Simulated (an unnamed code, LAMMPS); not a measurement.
# A frame of liquid Na(Cl,I) from 1300 K (64 atoms): geometry optimisation, part 2 of 3

Aim: bring a frame of liquid Na(Cl,I) from 1300 K (64 atoms) to a nearby minimum of the energy and see what moves.

unnamed code; Kohn-Sham DFT, PBE, PAW (set soft_2, large core), plane waves.

The cell: 32 Na, 17 Cl and 15 I. The starting topology of bonds comes from the classical model. The ion parameters were fitted for water, not for melts. Only the Γ point is sampled, in a cell whose shortest periodic width is 14 Å. The levels lack spin–orbit coupling.

So far. Step 3 (Single point at the start): The r.m.s. force component of 0.29 eV/Å and the pressure of -0.74 GPa set the starting point.

**4. Relaxation**

With the cell held, the atoms are moved downhill towards a nearby minimum.

File input.yaml:

```yaml
crystal:
  lattice:
    - [13.8144, 0.0, 0.0]
    - [0.0, 13.8144, 0.0]
    - [0.0, 0.0, 13.8144]
  atoms:
    [... the 64 atom lines of step 3 ...]
kpoints:
  mp_grid: { grid: [1, 1, 1] }
hamiltonian:
  xc: pbe
  pseudopotentials: { kind: paw, core: large }
scf:
  occupations: { method: fixed }
output:
  forces: true
relax:
  f_tol: 0.03
  max_steps: 200
```

Run with:

```sh
dft run input.yaml --threads 4 --pin off --max-ram 8192MiB --backend cpu --events-out ev --progress --plain --runs-dir out
```

Numbers of over 12 decimals in the logs are rounded to 6 here.

The log of the run:

```text
[...]
Crystal: 64 atoms, lattice volume = 2636.308 Å³
Basis set: ecut = 420 eV, 51483 PW (Γ), exchange–correlation on 192×192×192 points (8 copies of the dense FFT grid, shifted against one another)
Bands: 320, of which v1, the nominal top of the filled ones, is band 256 counted from 1 (255 counted from 0)
Symmetry: 1 space group operations
[...]
k-points: 1
[...]
SCF iter   1: F=—  HF=-143546.918078 eV  |F-HF|=—  |Δ(HF+E_count)|=         —  Δρ=4.73e-2  dr2=6.23e1  ethr=3.10e-3  ⟨swp⟩=6.0  Hψ=930  notcnv=0  defer=62
[...]
SCF iter   9: F=-143519.199400 eV  HF=-143519.199399 eV  |F-HF|=6.48e-7  |Δ(HF+E_count)|=   1.73e-5  Δρ=9.49e-6  dr2=2.46e-6  ethr=2.96e-9  ⟨swp⟩=4.0  Hψ=930  notcnv=0
SCF 1 converged in 9 iterations: F = -143519.199400 eV  dr2 = 2.46e-6
[...]
relax step   1: F+E_penalty+E_count = -143519.19940007 eV  Δ(F+E_penalty+E_count) = +0.000e0 eV  max|allowed force component| = 1.019e0 eV/Å  Δτ_max = 0.0000 Å  (9 SCF iters, dr2 threshold 2.25e-5 eV, accepted)
[...]
relax step   2: F+E_penalty+E_count = -143521.30910795 eV  Δ(F+E_penalty+E_count) = -2.110e0 eV  max|allowed force component| = 5.305e-1 eV/Å  Δτ_max = 0.1929 Å  (6 SCF iters, dr2 threshold 6.50e-5 eV, accepted)
[...]
relax step   3: F+E_penalty+E_count = -143522.70454384 eV  Δ(F+E_penalty+E_count) = -1.395e0 eV  max|allowed force component| = 3.057e-1 eV/Å  Δτ_max = 0.1949 Å  (6 SCF iters, dr2 threshold 1.76e-5 eV, accepted)
relax step   4: F+E_penalty+E_count = -143523.41228141 eV  Δ(F+E_penalty+E_count) = -7.077e-1 eV  max|allowed force component| = 2.290e-1 eV/Å  Δτ_max = 0.1944 Å  (6 SCF iters, dr2 threshold 2.53e-5 eV, accepted)
relax step   5: F+E_penalty+E_count = -143523.92493161 eV  Δ(F+E_penalty+E_count) = -5.127e-1 eV  max|allowed force component| = 1.659e-1 eV/Å  Δτ_max = 0.1963 Å  (6 SCF iters, dr2 threshold 1.74e-5 eV, accepted)
relax step   6: F+E_penalty+E_count = -143524.27940060 eV  Δ(F+E_penalty+E_count) = -3.545e-1 eV  max|allowed force component| = 1.501e-1 eV/Å  Δτ_max = 0.2000 Å  (6 SCF iters, dr2 threshold 1.45e-5 eV, accepted)
relax step   7: F+E_penalty+E_count = -143524.53937662 eV  Δ(F+E_penalty+E_count) = -2.600e-1 eV  max|allowed force component| = 1.320e-1 eV/Å  Δτ_max = 0.1950 Å  (6 SCF iters, dr2 threshold 1.18e-5 eV, accepted)
relax step   8: F+E_penalty+E_count = -143524.74813427 eV  Δ(F+E_penalty+E_count) = -2.088e-1 eV  max|allowed force component| = 6.790e-2 eV/Å  Δτ_max = 0.2000 Å  (6 SCF iters, dr2 threshold 1.35e-5 eV, accepted)
relax step   9: F+E_penalty+E_count = -143524.86780007 eV  Δ(F+E_penalty+E_count) = -1.197e-1 eV  max|allowed force component| = 7.563e-2 eV/Å  Δτ_max = 0.1954 Å  (6 SCF iters, dr2 threshold 1.22e-6 eV, accepted)
relax step  10: F+E_penalty+E_count = -143524.95193263 eV  Δ(F+E_penalty+E_count) = -8.413e-2 eV  max|allowed force component| = 8.277e-2 eV/Å  Δτ_max = 0.1973 Å  (6 SCF iters, dr2 threshold 1.51e-6 eV, accepted)
relax step  11: F+E_penalty+E_count = -143525.02808668 eV  Δ(F+E_penalty+E_count) = -7.615e-2 eV  max|allowed force component| = 6.491e-2 eV/Å  Δτ_max = 0.1955 Å  (6 SCF iters, dr2 threshold 6.85e-6 eV, accepted)
relax step  12: F+E_penalty+E_count = -143525.07690960 eV  Δ(F+E_penalty+E_count) = -4.882e-2 eV  max|allowed force component| = 9.405e-2 eV/Å  Δτ_max = 0.1951 Å  (6 SCF iters, dr2 threshold 2.59e-6 eV, accepted)
relax step  13: F+E_penalty+E_count = -143525.13373968 eV  Δ(F+E_penalty+E_count) = -5.683e-2 eV  max|allowed force component| = 4.540e-2 eV/Å  Δτ_max = 0.2000 Å  (6 SCF iters, dr2 threshold 5.44e-6 eV, accepted)
relax step  14: F+E_penalty+E_count = -143525.18747626 eV  Δ(F+E_penalty+E_count) = -5.374e-2 eV  max|allowed force component| = 7.259e-2 eV/Å  Δτ_max = 0.1952 Å  (7 SCF iters, accepted)
relax step  15: F+E_penalty+E_count = -143525.23567495 eV  Δ(F+E_penalty+E_count) = -4.820e-2 eV  max|allowed force component| = 4.936e-2 eV/Å  Δτ_max = 0.1922 Å  (6 SCF iters, dr2 threshold 1.23e-6 eV, accepted)
relax step  16: F+E_penalty+E_count = -143525.23521725 eV  Δ(F+E_penalty+E_count) = +4.577e-4 eV  max|allowed force component| = 2.479e-1 eV/Å  Δτ_max = 0.1972 Å  (6 SCF iters, dr2 threshold 1.13e-6 eV, rejected (line search))
relax step  17: F+E_penalty+E_count = -143525.26501236 eV  Δ(F+E_penalty+E_count) = -2.934e-2 eV  max|allowed force component| = 2.962e-2 eV/Å  Δτ_max = 0.0986 Å  (7 SCF iters, accepted)
relax step  18: F+E_penalty+E_count = -143525.27884197 eV  Δ(F+E_penalty+E_count) = -1.383e-2 eV  max|allowed force component| = 3.059e-2 eV/Å  Δτ_max = 0.0974 Å  (7 SCF iters, accepted)
relax step  19: F+E_penalty+E_count = -143525.27996783 eV  Δ(F+E_penalty+E_count) = -1.126e-3 eV  max|allowed force component| = 5.463e-2 eV/Å  Δτ_max = 0.1470 Å  (7 SCF iters, accepted)
relax step  20: F+E_penalty+E_count = -143525.28852773 eV  Δ(F+E_penalty+E_count) = -8.560e-3 eV  max|allowed force component| = 2.320e-2 eV/Å  Δτ_max = 0.0474 Å  (5 SCF iters, dr2 threshold 2.98e-6 eV, accepted)
relax step  21: F+E_penalty+E_count = -143525.28852787 eV  Δ(F+E_penalty+E_count) = -1.462e-7 eV  max|allowed force component| = 2.313e-2 eV/Å  Δτ_max = 0.0000 Å  (3 SCF iters, accepted)
relax step  22: F+E_penalty+E_count = -143525.29107312 eV  Δ(F+E_penalty+E_count) = -2.545e-3 eV  max|allowed force component| = 2.119e-2 eV/Å  Δτ_max = 0.0620 Å  (6 SCF iters, accepted)
[...]
relax step  23: F+E_penalty+E_count = -143525.29366645 eV  Δ(F+E_penalty+E_count) = -2.593e-3 eV  max|allowed force component| = 1.216e-2 eV/Å  Δτ_max = 0.0849 Å  (6 SCF iters, accepted)
SCF converged after 6 iterations
Free energy (F): -143525.293666 eV
[...]
Internal energy: -143525.293666 eV  (E = F + TS)
E sigma→0 (E₀):  -143525.293666 eV
Fermi energy:    -0.418206 eV
[...]
--- Forces (eV/Å), atoms counted from 1 ---
  atom   1  Na     0.00544312     0.00419344    -0.00308240
  atom   2  Na    -0.00131362    -0.00498977    -0.00061858
  atom   3  Na     0.00042536     0.00450364     0.00183310
  atom   4  Na    -0.00048100    -0.00475961    -0.00043314
  atom   5  Na     0.00701245     0.00446959     0.00074032
  atom   6  Na     0.00141622     0.00168748    -0.00123372
  atom   7  Na    -0.00861893    -0.01157917     0.00340480
  atom   8  Na     0.00128095    -0.00519167    -0.00100671
  atom   9  Na    -0.00155767    -0.00354888    -0.00183048
  atom  10  Na    -0.00080336     0.00084594    -0.00165800
  atom  11  Na     0.00317262    -0.00175563    -0.00554702
  atom  12  Na    -0.00048328     0.00063562     0.00082659
  atom  13  Na     0.00019614     0.00255455    -0.00593481
  atom  14  Na    -0.00019065    -0.00260260     0.00359861
[...]
atom  63  I     -0.00369440    -0.00702254     0.00475098
  atom  64  I      0.00185450    -0.00473122     0.00041576
  max |Σ_I F_I| component: 9.64e-5 eV/Å
--- Relaxed structure (23 steps of the walk, 22 accepted, 0 SCFs on fresh bases) ---
  F+E_penalty+E_count = -143525.29366645 eV   max|allowed force component| = 1.216e-2 eV/Å
  atoms:
    - { symbol: Na, position: [0.356044, 0.163169, 0.221895] }
    - { symbol: Na, position: [0.901535, 0.451355, 0.937643] }
    - { symbol: Na, position: [0.195010, 0.920413, 0.657087] }
    - { symbol: Na, position: [0.232903, 0.470373, 0.125587] }
[...]
- { symbol: I, position: [0.930123, 0.224161, 0.953126] }
```

Run time: 3.8 min. Hardware: 4 threads of AMD EPYC 7R13 (Zen 3), shared host; peak memory 2.5 GiB; 14 min of CPU time.

Step by step (22 of 23):

```tsv
step	energy less that of the first step (eV)	largest force component (eV/Å)
1	0.0000	1.0195
2	-2.1097	0.5305
3	-3.5051	0.3057
4	-4.2129	0.2290
5	-4.7255	0.1659
6	-5.0800	0.1501
7	-5.3400	0.1320
8	-5.5487	0.0679
9	-5.6684	0.0756
10	-5.7525	0.0828
11	-5.8287	0.0649
13	-5.9343	0.0454
14	-5.9881	0.0726
15	-6.0363	0.0494
16	-6.0358	0.2479
17	-6.0656	0.0296
18	-6.0794	0.0306
19	-6.0806	0.0546
20	-6.0891	0.0232
21	-6.0891	0.0231
22	-6.0917	0.0212
23	-6.0943	0.0122
```

Relaxation step 16 was tried and not accepted.

The atoms that moved most (Å):

```tsv
atom	dx	dy	dz	length
Na25	-0.981	1.115	-0.608	1.604
I56	0.627	1.309	0.002	1.452
Na27	-0.701	1.150	-0.372	1.397
I58	0.612	0.736	-0.857	1.285
Cl35	-0.558	-1.070	0.337	1.253
Cl39	1.220	-0.014	0.057	1.221
Na4	0.860	0.743	-0.107	1.141
Na30	-0.544	0.125	-0.970	1.119
```

The relaxation changed the energy by -95.2 meV/atom, and atoms moved by 0.78 Å r.m.s., 1.6 Å at most.

**5. Structure statistics after relaxation**

Bonds before and after, by the cutoffs listed below:

```tsv
pair	bonds before	bonds after	mean before (Å)	mean after (Å)	spread before (Å)	spread after (Å)
Na-Cl	67	71	2.937	2.783	0.260	0.102
Na-I	58	62	3.218	3.203	0.226	0.122
```

Density 2.04 g/cm³, 41.19 Å³ an atom.

Pair distribution functions g(r), in bins of 0.2 Å:

```tsv
r (Å)	total	Na-Na	Na-Cl	Na-I	Cl-Cl	Cl-I	I-I
2.60	0.80	0.00	3.00	0.00	0.00	0.00	0.00
2.80	3.34	0.00	12.60	0.00	0.00	0.00	0.00
3.00	1.24	0.00	1.98	3.05	0.00	0.00	0.00
3.20	1.77	0.00	0.20	7.33	0.00	0.00	0.00
3.40	0.67	0.00	0.00	2.88	0.00	0.00	0.00
3.60	0.19	0.62	0.00	0.00	0.54	0.00	0.00
3.80	0.64	1.85	0.00	0.15	2.00	0.00	0.00
4.00	1.03	1.92	0.24	0.27	4.56	0.77	0.00
4.20	1.39	2.33	0.33	0.25	3.33	3.00	1.06
4.40	1.11	1.50	0.60	0.22	1.88	2.33	1.94
4.60	1.09	1.44	0.73	0.52	2.39	1.18	1.73
4.80	0.95	1.51	0.84	0.28	0.93	1.08	1.60
5.00	1.00	0.98	0.53	0.52	1.74	1.65	3.00
5.20	0.98	1.36	0.43	0.56	1.35	1.52	2.04
5.40	1.00	1.19	1.05	0.60	0.26	1.13	2.25
5.60	0.96	0.77	1.29	0.97	0.46	1.05	0.59
5.80	0.85	0.66	1.10	0.64	0.44	1.10	1.39
6.00	0.97	0.68	1.54	1.16	0.00	0.58	0.77
6.20	0.94	0.80	1.41	1.02	0.00	0.54	1.20
6.40	1.01	0.60	1.41	1.66	0.70	0.30	0.22
6.60	1.10	0.57	1.69	1.41	0.67	0.85	0.43
6.80	1.02	0.79	0.83	1.84	1.10	0.53	0.41
```

Bonds by pair of elements; cutoffs follow the first minimum of g(r), held within bounds set by covalent radii, and pairs that aren't listed don't count as bonded:

```tsv
pair A-B	cutoff (Å)	bonds	mean length (Å)	spread (Å)	shortest (Å)	B about A	A about B
Na-Cl	3.48	71	2.78	0.102	2.62	2.22	4.18
Na-I	3.68	62	3.20	0.122	2.97	1.94	4.13
```

How many atoms have how many bonded neighbours:

```tsv
element	mean	3	4	5
Cl	4.18	1	12	4
I	4.13	3	7	5
Na	4.16	3	21	8
```

Bond angles, per cent of each kind in bins of 5°:

```tsv
angle (°)	Na-Cl-Na	Na-I-Na	Cl-Na-I	Cl-Na-Cl	I-Na-I
65–70	0.0	2.0	0.0	0.0	0.0
70–75	0.0	4.0	0.0	0.0	0.0
75–80	1.7	10.9	2.1	3.0	1.8
80–85	12.2	18.8	7.4	9.0	16.7
85–90	14.8	5.9	8.5	10.4	5.6
90–95	11.3	5.9	13.8	20.9	7.4
95–100	7.8	2.0	13.8	10.4	16.7
100–105	7.0	4.0	5.3	7.5	9.3
105–110	5.2	5.0	2.1	9.0	3.7
110–115	7.0	2.0	10.6	4.5	7.4
115–120	5.2	9.9	4.3	1.5	9.3
120–125	5.2	5.0	4.3	7.5	1.8
125–130	4.3	4.0	5.3	4.5	3.7
130–135	1.7	3.0	4.3	0.0	1.8
135–140	1.7	5.0	6.4	1.5	3.7
140–145	4.3	3.0	4.3	1.5	1.8
145–150	5.2	4.0	2.1	0.0	1.8
150–155	2.6	3.0	2.1	1.5	1.8
155–160	0.0	0.0	2.1	4.5	1.8
160–165	1.7	3.0	1.1	1.5	1.8
165–170	0.0	0.0	0.0	1.5	0.0
170–175	0.0	0.0	0.0	0.0	0.0
175–180	0.9	0.0	0.0	0.0	1.8
```

Bond angles (no mean is given where the spread exceeds 20°):

```tsv
angle	count	mean (°)	spread (°)
Na-Cl-Na	115	-	-
Na-I-Na	101	-	-
Cl-Na-I	94	-	-
Cl-Na-Cl	67	-	-
I-Na-I	54	-	-
```

Bond length by coordination (bonds to H left out):

```tsv
element	coordination	atoms	mean bond length (Å)
Cl	3	1	2.64
Cl	4	12	2.76
Cl	5	4	2.85
I	3	3	3.09
I	4	7	3.19
I	5	5	3.26
Na	3	3	2.80
Na	4	21	2.95
Na	5	8	3.08
```

First main peaks of g(r), for some of the pairs, lie near 4.2 Å (Na-Na), 2.8 Å (Na-Cl), 3.2 Å (Na-I), 4.0 Å (Cl-Cl) and 4.3 Å (Cl-I). By these cutoffs 71 % of Cl atoms have 4, 47 % of I atoms have 4 and 66 % of Na atoms have 4 bonded neighbours.

(Continued in part 3 of 3.)

[Logs are printed without paths, hosts, clocks, repeated set-up lines and the standing remarks that a program may print on its own settings, such as how far it seeks lower states.]

[Hosts, paths, dates, database ids (printed as entryN), source tags and the programs' standing remarks are cut or masked in the printed files.]
